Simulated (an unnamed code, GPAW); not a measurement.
# STM contrast on 1T-VSe2 under blue phosphorene, AA, part 2 of 3

What would a tunnelling microscope show on 1T-VSe2 under blue phosphorene, AA?

GPAW 26.7.0 and the unnamed code; unnamed-code plane waves; layer without images along its normal, relaxation of atoms and in-plane cell, with D3(BJ) dispersion (the session's first sound run).

So far. Step 2 (Relaxing the atoms): The relaxation lowered the energy of the cell by 0.335 eV.

**3. The slab's potential**

The work function is the vacuum plateau of the electrostatic potential less the Fermi level; a dipole layer lets the two faces have plateaus of their own.

This step: GPAW, PAW setups; slab in vacuum (GPAW 26.7.0).

The cell differs from the one that the last finished run ended in (c 39.564 → 25.228 Å).

The input, run.py:

```python
import json
import numpy as np
from ase import Atoms
from ase.dft.stm import STM
from gpaw import GPAW, PW

slab = Atoms(
    ['Se', 'V', 'Se', 'P', 'P'],
    positions=[
        [1.63756, 0.94545, 9.00000],
        [0.00000, 0.00000, 10.60121],
        [-0.00000, 1.89089, 12.17400],
        [1.63756, 0.94545, 14.98920],
        [-0.00000, 1.89089, 16.22763]],
    cell=[[3.27512, 0.0, -0.0], [-1.63756, 2.83634, -0.0], [-0.0, -0.0, 25.2276]],
    pbc=[True, True, False],
    magmoms=[0.0, 1.0, 0.0, 0.0, 0.0])

slab.calc = GPAW(mode=PW(400), xc='PBE', kpts={'size': (12, 12, 1), 'gamma': True},
                 occupations={'name': 'fermi-dirac', 'width': 0.05}, nbands='160%',
                 convergence={'density': 1e-05}, maxiter=200,
                 poissonsolver={'dipolelayer': 'xy'},
                 symmetry={'tolerance': 1e-3}, txt='slab.txt')
result = {}
energy = slab.get_potential_energy()
fermi = slab.calc.get_fermi_level()
v = slab.calc.get_electrostatic_potential().mean((0, 1)) - fermi
n = slab.calc.get_pseudo_density().mean((0, 1))
L = slab.cell[2, 2]
z = np.arange(len(v)) * L / len(v)
low, high = slab.positions[:, 2].min(), slab.positions[:, 2].max()
below, above = np.interp([low - 6.8, high + 6.8], z, v)
slopes = [np.interp(x, z, np.gradient(v, z)) for x in (low - 6.8, high + 6.8)]
eps = np.array([[slab.calc.get_eigenvalues(k, s) for k in range(len(slab.calc.get_ibz_k_points()))]
                for s in range(slab.calc.get_number_of_spins())]) - fermi
top, bottom = eps[eps < 0].max(), eps[eps > 0].min()
dipole = slab.get_dipole_moment()[2]
print(f'energy {energy:.4f} eV, Fermi level {fermi:.4f} eV, dipole {dipole:.5f} e A')
print(f'potential 6.8 A off the faces, from the Fermi level: lower {below:.4f} eV, upper {above:.4f} eV')
print(f'slope of the potential there: lower {slopes[0]:.5f}, upper {slopes[1]:.5f} eV/A')
print(f'nearest levels on the mesh: {top:.4f} and {bottom:.4f} eV')
print('magnetic moment', round(slab.get_magnetic_moment(), 3))
result.update(energy=energy, fermi=fermi, dipole=dipole, below=below, above=above, slopes=slopes, edges=[top, bottom],
              z=z.tolist(), v=v.tolist(), n=n.tolist(), positions=slab.positions.tolist(),
              forces=slab.get_forces(apply_constraint=False).tolist(), moments=slab.get_magnetic_moments().tolist())

# Images need the states of the whole zone, up to time reversal
slab.calc = slab.calc.fixed_density(symmetry={'point_group': False}, txt='states.txt',
                                    convergence={'bands': 'CBM+0.8'})
stm = STM(slab)
result['stm'] = []
for bias in [-0.5, 0.5]:
    height = high + 3.0
    current = stm.get_averaged_current(bias, height)
    x, y, h = stm.scan(bias, current)
    i, f = divmod(height / L * stm.ldos.shape[2], 1)
    I = abs((1 - f) * stm.ldos[:, :, int(i)] + f * stm.ldos[:, :, int(i) + 1])
    print(f'bias {bias} V: mean current at 3.0 A {current:.4e}, corrugation {np.ptp(h):.4f} A')
    result['stm'].append(dict(bias=bias, current=current, h=(h - high).tolist(), I=I.tolist()))
json.dump(result, open('result.json', 'w'))
```

Command:

```console
OMP_NUM_THREADS=1 OPENBLAS_NUM_THREADS=1 python run.py
```

Numbers of over 12 decimals in the logs are rounded to 6 here.

Log:

```text
energy -28.0822 eV, Fermi level 0.0746 eV, dipole 0.01618 e A
potential 6.8 A off the faces, from the Fermi level: lower 5.0047 eV, upper 4.6937 eV
slope of the potential there: lower 0.00003, upper -0.00005 eV/A
nearest levels on the mesh: -0.0102 and 0.0009 eV
magnetic moment 0.312
bias -0.5 V: mean current at 3.0 A 1.2197e-05, corrugation 0.2330 A
bias 0.5 V: mean current at 3.0 A 4.0243e-05, corrugation 0.1718 A
```

Numbers from this step:

| Quantity | Value |
| --- | --- |
| dipole along the normal | 0.01618 e·Å |
| levels nearest the Fermi level on the mesh | -0.01015, 8.60e-4 eV from the Fermi level |
| upper work function | 4.694 eV |
| lower work function | 5.005 eV |
| site moments | -0.02117, 0.3203, -0.01352, 0.001299, 6.72e-4 μB |
| corrugation -0.5 | 0.2330 Å |
| corrugation 0.5 | 0.1718 Å |
| sum of the site moments | 0.2876 μB |

The electrostatic potential energy of an electron (without an applied field's), less the Fermi level, planar mean oscillates, so the rows of the table below give means over windows of 1 Å about each position, cut where the curve ends. Its maxima inside the range that stand out by 2 % of the span (Å: eV): 9.8: -4.71, 11.4: -5.12, 13.6: 3.16, 15.6: -9.89. Its minima: 9.0: -20.9, 10.6: -14.0, 12.2: -21.1, 15.0: -16.8, 16.2: -16.8.

Electrostatic potential energy of an electron (without an applied field's), less the Fermi level, planar mean against z; means over each step:

z (Å), electrostatic potential energy of an electron (without an applied field's), less the Fermi level, planar mean (eV) and a bar from the least value:
```
        0        4.9 ##############################
        1        5.0 ##############################
        2        5.0 ##############################
        3        5.0 ##############################
        4        5.0 ##############################
        5        5.0 ##############################
        6        5.0 ##############################
        7        4.8 ##############################
        8        1.1 ########################
        9      -15.1 
       10       -7.7 ###########
       11       -9.3 #########
       12      -14.9 
       13       -1.6 ####################
       14        0.6 #######################
       15      -13.1 ###
       16      -13.3 ###
       17       -1.8 ####################
       18        4.3 #############################
       19        4.7 #############################
       20        4.7 ##############################
       21        4.7 ##############################
       22        4.7 ##############################
       23        4.7 ##############################
       24        4.7 ##############################
       25        4.7 ##############################
```

Table of pseudo valence density, planar mean by z:

```
z (Å)  pseudo valence density, planar mean (e/Å³)
  5.5                                      8.3e-5
  6.0                                      3.6e-4
  6.5                                     0.00153
  7.0                                     0.00707
  7.5                                      0.0321
  8.0                                       0.132
  8.5                                       0.355
  9.0                                       0.237
  9.5                                       0.453
 10.0                                       0.489
 10.5                                        1.52
 11.0                                       0.803
 11.5                                       0.431
 12.0                                       0.335
 12.5                                       0.360
 13.0                                       0.213
 13.5                                      0.0875
 14.0                                       0.132
 14.5                                       0.276
 15.0                                       0.315
 15.5                                       0.462
 16.0                                       0.388
 16.5                                       0.292
 17.0                                       0.187
 17.5                                      0.0583
 18.0                                      0.0144
 18.5                                     0.00328
 19.0                                      8.3e-4
 19.5                                      2.1e-4
 20.0                                      5.2e-5
```

Tip height over the top atom over a1 and a2. Sample bias -0.5 V, constant current at the mean current 3.0 Å over the top atom.

Values in Å, 16 rows by 16 columns:
```
2.89 2.91 2.94 2.97 3.00 3.03 3.04 3.05 3.05 3.04 3.03 3.00 2.97 2.94 2.91 2.89
2.91 2.94 2.97 3.01 3.04 3.06 3.07 3.08 3.07 3.06 3.04 3.01 2.97 2.94 2.91 2.90
2.94 2.97 3.01 3.04 3.07 3.09 3.10 3.10 3.09 3.07 3.04 3.01 2.97 2.94 2.91 2.91
2.97 3.00 3.04 3.07 3.09 3.10 3.11 3.10 3.09 3.07 3.04 3.00 2.97 2.93 2.92 2.93
2.99 3.03 3.06 3.09 3.10 3.12 3.12 3.10 3.09 3.06 3.03 2.99 2.96 2.93 2.93 2.96
3.01 3.04 3.07 3.10 3.11 3.12 3.11 3.10 3.07 3.04 3.01 2.97 2.95 2.94 2.95 2.97
3.02 3.05 3.08 3.10 3.10 3.10 3.10 3.08 3.05 3.02 2.98 2.95 2.94 2.94 2.95 2.98
3.02 3.05 3.07 3.09 3.09 3.09 3.07 3.05 3.02 2.99 2.96 2.94 2.93 2.94 2.96 2.99
3.02 3.04 3.06 3.07 3.07 3.06 3.04 3.02 2.99 2.96 2.94 2.92 2.92 2.94 2.96 2.99
3.01 3.03 3.04 3.04 3.04 3.03 3.01 2.98 2.96 2.94 2.91 2.90 2.91 2.94 2.96 2.98
2.99 3.00 3.01 3.01 3.00 2.99 2.97 2.95 2.94 2.92 2.90 2.90 2.92 2.94 2.95 2.97
2.97 2.97 2.97 2.97 2.97 2.96 2.95 2.94 2.93 2.92 2.91 2.92 2.93 2.94 2.95 2.96
2.94 2.94 2.94 2.94 2.93 2.93 2.94 2.94 2.94 2.94 2.94 2.94 2.94 2.94 2.93 2.93
2.91 2.91 2.91 2.91 2.92 2.93 2.95 2.95 2.96 2.96 2.96 2.95 2.95 2.93 2.92 2.91
2.89 2.89 2.90 2.91 2.93 2.96 2.97 2.98 2.99 2.99 2.98 2.97 2.96 2.93 2.91 2.90
2.88 2.89 2.91 2.94 2.97 2.99 3.01 3.02 3.02 3.02 3.01 2.99 2.97 2.94 2.91 2.89
```
Columns: a1 from 0 to 0.938; rows upwards: a2 from 0 to 0.938.

Local density of states summed over the bias window over a1 and a2. Sample bias -0.5 V, constant height 3.0 Å over the top atom.

Values in units of 1e-5 arbitrary, 16 rows by 16 columns:
```
1.0 1.0 1.1 1.1 1.2 1.3 1.4 1.4 1.4 1.4 1.3 1.2 1.1 1.1 1.0 1.0
1.0 1.1 1.2 1.2 1.3 1.4 1.5 1.5 1.5 1.4 1.3 1.2 1.2 1.1 1.0 1.0
1.1 1.1 1.2 1.3 1.4 1.5 1.6 1.6 1.5 1.4 1.3 1.2 1.1 1.1 1.0 1.0
1.1 1.2 1.3 1.4 1.5 1.6 1.6 1.6 1.5 1.4 1.3 1.2 1.1 1.1 1.0 1.1
1.2 1.3 1.4 1.5 1.6 1.7 1.7 1.6 1.5 1.4 1.3 1.2 1.1 1.1 1.1 1.1
1.2 1.4 1.5 1.6 1.6 1.7 1.6 1.6 1.5 1.4 1.2 1.2 1.1 1.1 1.1 1.2
1.3 1.4 1.5 1.6 1.6 1.6 1.6 1.5 1.4 1.3 1.2 1.1 1.1 1.1 1.1 1.2
1.3 1.4 1.5 1.5 1.5 1.5 1.5 1.4 1.3 1.2 1.1 1.1 1.1 1.1 1.1 1.2
1.3 1.4 1.4 1.4 1.4 1.4 1.4 1.3 1.2 1.1 1.1 1.1 1.1 1.1 1.1 1.2
1.2 1.3 1.3 1.3 1.3 1.3 1.2 1.2 1.1 1.1 1.0 1.0 1.0 1.1 1.1 1.2
1.2 1.2 1.2 1.2 1.2 1.2 1.2 1.1 1.1 1.1 1.0 1.0 1.1 1.1 1.1 1.2
1.1 1.1 1.2 1.1 1.1 1.1 1.1 1.1 1.1 1.1 1.0 1.1 1.1 1.1 1.1 1.1
1.1 1.1 1.1 1.1 1.1 1.1 1.1 1.1 1.1 1.1 1.1 1.1 1.1 1.1 1.1 1.1
1.0 1.0 1.0 1.0 1.0 1.1 1.1 1.1 1.1 1.1 1.1 1.1 1.1 1.1 1.0 1.0
1.0 1.0 1.0 1.0 1.1 1.1 1.2 1.2 1.2 1.2 1.2 1.2 1.1 1.1 1.0 1.0
1.0 1.0 1.0 1.1 1.1 1.2 1.2 1.3 1.3 1.3 1.2 1.2 1.1 1.1 1.0 1.0
```
Columns: a1 from 0 to 0.938; rows upwards: a2 from 0 to 0.938.

Tip height over the top atom over a1 and a2. Sample bias 0.5 V, constant current at the mean current 3.0 Å over the top atom.

Ten even steps from '_' (2.90 Å) to '@' (3.07 Å):
```
++++********########********++++
++****####%%%%%%%%%%####****++++
++**####%%%%@@@@%%%%####**++++++
++**##%%@@@@@@@@@@%%##**++++++++
++**%%%%@@@@@@@@%%%%**++++====++
++##%%@@@@@@@@@@%%##++==------==
++##%%@@@@@@@@%%##++==--::::--==
++##%%%%@@%%%%##++==::......::==
++##%%%%%%%%##++==::..____..::==
++**######**++==::..______..::==
++**####**++==--..________..--==
++******++++--::..______..::--++
++****++++==--::........::--==++
++++++++++==----::::::----==++++
++++++++++++============++++++++
++++++++++++++++++++++++++++++++
```
Columns: a1 from 0 to 0.938; rows upwards: a2 from 0 to 0.938.

Local density of states summed over the bias window over a1 and a2. Sample bias 0.5 V, constant height 3.0 Å over the top atom.

Values in units of 1e-5 arbitrary, 16 rows by 16 columns:
```
4.0 4.0 4.1 4.1 4.1 4.2 4.2 4.2 4.2 4.2 4.2 4.1 4.1 4.1 4.0 4.0
4.0 4.1 4.1 4.2 4.3 4.4 4.4 4.4 4.4 4.4 4.3 4.2 4.1 4.1 4.0 4.0
4.0 4.1 4.2 4.3 4.4 4.5 4.6 4.6 4.5 4.4 4.3 4.2 4.1 4.0 4.0 4.0
4.0 4.1 4.3 4.4 4.6 4.7 4.7 4.7 4.6 4.4 4.3 4.1 4.0 3.9 3.9 3.9
4.0 4.2 4.4 4.5 4.7 4.7 4.7 4.7 4.5 4.4 4.2 4.0 3.9 3.8 3.8 3.9
4.0 4.2 4.4 4.6 4.7 4.7 4.7 4.6 4.4 4.2 4.0 3.9 3.8 3.7 3.8 3.9
4.0 4.2 4.4 4.6 4.7 4.7 4.6 4.4 4.2 4.0 3.8 3.7 3.6 3.6 3.7 3.8
4.0 4.2 4.4 4.5 4.6 4.5 4.4 4.2 4.0 3.8 3.6 3.5 3.5 3.5 3.6 3.8
4.0 4.2 4.4 4.4 4.4 4.4 4.2 4.0 3.8 3.6 3.5 3.4 3.4 3.5 3.6 3.8
4.0 4.2 4.3 4.3 4.3 4.2 4.0 3.8 3.6 3.5 3.4 3.3 3.4 3.5 3.6 3.8
4.0 4.1 4.2 4.2 4.1 4.0 3.9 3.7 3.5 3.4 3.3 3.3 3.4 3.5 3.7 3.9
4.0 4.1 4.1 4.1 4.0 3.9 3.8 3.6 3.5 3.4 3.4 3.4 3.5 3.6 3.8 3.9
4.0 4.1 4.1 4.0 3.9 3.8 3.7 3.6 3.5 3.5 3.5 3.5 3.6 3.7 3.8 3.9
4.0 4.0 4.0 4.0 3.9 3.8 3.8 3.7 3.6 3.6 3.6 3.7 3.8 3.8 3.9 4.0
4.0 4.0 4.0 4.0 3.9 3.9 3.9 3.8 3.8 3.8 3.8 3.9 3.9 3.9 4.0 4.0
4.0 4.0 4.0 4.0 4.0 4.0 4.0 4.0 4.0 4.0 4.0 4.0 4.0 4.0 4.0 4.0
```
Columns: a1 from 0 to 0.938; rows upwards: a2 from 0 to 0.938.

Force by atom:

```
atom  x (eV/Å)  y (eV/Å)  z (eV/Å)   size
 Se1     0.000     0.000    -0.192  0.192
  V2     0.000     0.000    -0.072  0.072
 Se3     0.000     0.000     0.063  0.063
  P4     0.000     0.000     0.048  0.048
  P5     0.000     0.000     0.153  0.153
```

The potential is flat to 5.0e-5 eV/Å where it is read, so the vacuum is wide enough. The geometry is the other program's minimum (found with a dispersion term); here the largest force on a free atom is 0.19 eV/Å.

**4. A second plane-wave code**

A second program with its own datasets checks the number independently.

This step: unnamed-code plane waves; slab in vacuum with a dipole correction (unnamed code).

The input, input.yaml:

```yaml
crystal:
  lattice:
    - [3.2751203398, 0.0, 0.0]
    - [-1.6375601699, 2.8363374148, 0.0]
    - [0.0, 0.0, 39.5635337735]
  atoms:
    - { symbol: Se, position: [0.6666666667, 0.3333333333, 0.2364255113] }
    - { symbol: V, position: [0.0, 0.0, 0.2768974659], spin: 1.0 }
    - { symbol: Se, position: [0.3333333333, 0.6666666667, 0.3166509465] }
    - { symbol: P, position: [0.6666666667, 0.3333333333, 0.3878072974] }
    - { symbol: P, position: [0.3333333333, 0.6666666667, 0.4191095703] }
magnetization:
  spin_polarized: true
kpoints:
  mp_grid: { grid: [12, 12, 1] }
hamiltonian:
  xc: pbe
scf:
  occupations: { method: fermi_dirac, width: 0.05 }
efield:
  axis: 3
  dipole_correction: true
  ramp_width: 0.05
output:
  forces: true
  band_densities: [{ e_range: [-0.5, 0] }, { e_range: [0, 0.5] }]
  write_potential: true
  write_density: true
  volumetric_format: npy
  elf: true
```

Command:

```console
dft run input.yaml --threads 4 --pin off --max-ram 8192MiB --backend cpu --events-out ev --progress --plain --runs-dir out
```

Log:

```text
[...]
Crystal: 5 atoms, lattice volume = 367.519 Å³
Basis set: ecut = 420 eV, 7285 PW (Γ), exchange–correlation on 48×48×540 points (8 copies of the dense FFT grid, shifted against one another)
Bands: 34, of which v1, the nominal top of the filled ones, is band 28 counted from 1 (27 counted from 0)
Symmetry: 6 space group operations
k-points: 19 of 144 (time reversal used)
[...]
Starting moments: Σ|m| = 1 μB on 1 of 5 sites
[...]
SCF iter   1: F=—  HF=-15364.628211 eV  |F-HF|=—  |Δ(HF+E_count)|=         —  Δρ=1.83e-2 (↑1.83e-2 ↓9.77e-3)  dr2=2.58e0  dr2_m=3.17e-1  M=0.262 μB ∫|m|=0.372 μB  β_m=0.41  ethr=3.10e-3  p=-0.000 e·Å  D=-1.21e-6 V/Å  ΔV_dip=0.00 eV  dr2_dipole=9.45e-2  V_vac-E_F(+/−)=6.07/6.07 eV  ⟨swp⟩=11.7  Hψ=7035  notcnv=0
[...]
efield: sawtooth ramp at fractional position 0.8028 (placed from the atoms, in the widest stretch of the axis that holds none; the zero of the levels goes with the place), width 0.0500; the density the first Hamiltonian is built on has a dipole p = -0.000 e·Å; the dipole correction subtracts the counter field D = -1.21e-6 V/Å, which shifts the + side's vacuum level by +0.00 eV against the − side's; the planar-averaged density in the ramp window peaks in size at 2.7e-6 e/Å³
[...]
SCF iter   2: F=—  HF=-15364.029492 eV  |F-HF|=—  |Δ(HF+E_count)|=   5.99e-1  Δρ=1.13e-2 (↑1.13e-2 ↓6.46e-3)  dr2=8.32e-1  dr2_m=1.29e-1  M=0.234 μB ∫|m|=0.340 μB  β_m=0.49  ethr=3.10e-3  p=-0.008 e·Å  D=-3.75e-3 V/Å  ΔV_dip=0.15 eV  dr2_dipole=4.50e-2  V_vac-E_F(+/−)=5.59/5.44 eV  ⟨swp⟩=2.0  Hψ=2045  notcnv=0  defer=9
density mixer auto → msr1: a metal under ldos (density of states about μ 0.73 of a free-electron gas's, 24 screened modes)
SCF iter   3: F=—  HF=-15363.877295 eV  |F-HF|=—  |Δ(HF+E_count)|=   1.52e-1  Δρ=2.14e-3 (↑2.14e-3 ↓1.90e-3)  dr2=2.88e-2  dr2_m=4.82e-3  M=0.193 μB ∫|m|=0.284 μB  β_m=0.62  ethr=1.51e-3  p=0.011 e·Å  D=5.22e-3 V/Å  ΔV_dip=-0.21 eV  dr2_dipole=1.83e-4  V_vac-E_F(+/−)=4.79/5.00 eV  ⟨swp⟩=2.5  Hψ=1941  notcnv=0  defer=10
[...]
SCF iter  14: F=-15363.897313 eV  HF=-15363.897313 eV  |F-HF|=1.81e-9  |Δ(HF+E_count)|=   1.56e-9  Δρ=3.05e-7 (↑3.05e-7 ↓1.71e-7)  dr2=6.03e-10  dr2_m=7.66e-11  M=0.274 μB ∫|m|=0.387 μB  ethr=3.25e-12  p=0.016 e·Å  D=7.74e-3 V/Å  ΔV_dip=-0.31 eV  dr2_dipole=1.38e-11  V_vac-E_F(+/−)=4.68/4.99 eV  ⟨swp⟩=7.7  Hψ=8548  notcnv=0
SCF 1 converged in 14 iterations: F = -15363.897313 eV  dr2 = 6.03e-10
[...]
WARN: The output density's exchange-correlation potential varies sharply where the density is thin. Do not read a vacuum level from v_tot or v_xc, or from such a field of the output density. On a cell that repeats whose density bears no net charge and no dipole along the vacuum's axis use v_es (v_loc + v_h of the components); under efield.dipole_correction with no amplitude use v_es + v_field, which holds any externa [...]
SCF converged after 14 iterations
Magnetization: 0.2743 μB (27.6371 up, 27.3629 down)
Absolute magnetization: 0.3850 μB (∫|ρ↑−ρ↓|, with the PAW one-centre terms)
[...]
Per-site moments (μB) at R_I (Å): [(-0.022076, 1.022081), (0.270391, 1.014543), (-0.012904, 1.014543), (0.00141804, 0.932394), (0.000725222, 0.932394)]
Free energy (F): -15363.897313 eV
[...]
Internal energy: -15363.878761 eV  (E = F + TS)
E sigma→0 (E₀):  -15363.888037 eV
Entropy (-TS):   -0.018552 eV (-3.710 meV/atom)
Fermi energy:    -0.977934 eV
Dipole field:    D = 0.007739 V/Å  (p = 0.015718 e·Å, saw-weighted, corrected)
Work function:   Φ+ = 4.6834 eV   Φ− = 4.9896 eV
Levels:          The Fermi level and band energies are counted from a zero that moves with the ramp; work functions are not
[...]
--- Forces (eV/Å), atoms counted from 1 ---
  atom   1  Se    -0.00000000     0.00000000    -0.12509778
  atom   2  V     -0.00000000    -0.00000000    -0.06707937
  atom   3  Se     0.00000000    -0.00000000    -0.00976362
  atom   4  P      0.00000000     0.00000000     0.09552209
  atom   5  P      0.00000000    -0.00000000     0.10641897
  max |Σ_I F_I| component: 2.93e-7 eV/Å
--- Band table (eV; the first three rows and the last of 38) ---
  k-point 0 ↑: bands = [... 24 lower, -2.0155, -1.1835, -1.1835, -0.8350, 0.0492, 0.0492, 1.3850, 1.4313, ... 2 higher]
  k-point 1 ↑: bands = [... 24 lower, -1.9479, -1.5616, -1.3798, -0.9690, -0.0040, 0.1555, 1.1287, 1.7438, ... 2 higher]
  k-point 2 ↑: bands = [... 24 lower, -2.7772, -1.8723, -1.7291, -1.1515, -0.0438, 0.2480, 0.4969, 1.3310, ... 2 higher]
  k-point 18 ↓: bands = [... 24 lower, -4.1895, -3.7034, -3.5776, -0.3461, -0.0083, 0.0393, 0.1035, 1.4899, ... 2 higher]
--- Band densities, each state counted as filled ---
  window                                       electrons  max residual (eV)  cut levels
  e_range: [-0.5, 0]                 0.555556 + 0.375000             6.0e-9           0
  e_range: [0, 0.5]                  0.486111 + 0.583333             3.5e-5           0
```

It took 14 s on 4 threads; peak memory 1 GiB; 53 s of CPU time.

This step gave:

| Quantity | Value |
| --- | --- |
| free energy | -15363.8973 eV |
| absolute magnetization | 0.3850 μB |
| site moments | -0.02208, 0.2704, -0.01290, 0.001418, 7.25e-4 μB |
| upper work function | 4.683 eV |
| lower work function | 4.990 eV |
| dipole along the normal | 0.01572 e·Å |
| dipole field | 0.007739 V/Å |
| vacuum level above | 3.705 eV |
| vacuum level below | 4.012 eV |
| corrugation e range -0.5 0 3 | 0.2275 Å |
| decay e range -0.5 0 | 1.146 Å⁻¹ |
| apparent barrier e range -0.5 0 | 5.002 eV, hbar² kappa² / 2m (holds the in-plane momentum too) |
| corrugation e range 0 0.5 3 | 0.1530 Å |
| decay e range 0 0.5 | 1.143 Å⁻¹ |
| apparent barrier e range 0 0.5 | 4.981 eV, hbar² kappa² / 2m (holds the in-plane momentum too) |

[end of part 2 of 3]

[Logs are printed without paths, hosts, clocks, repeated set-up lines and the standing remarks that a program may print on its own settings, such as how far it seeks lower states.]

[Hosts, paths, dates, database ids (printed as entryN), source tags and the programs' standing remarks are cut or masked in the printed files.]
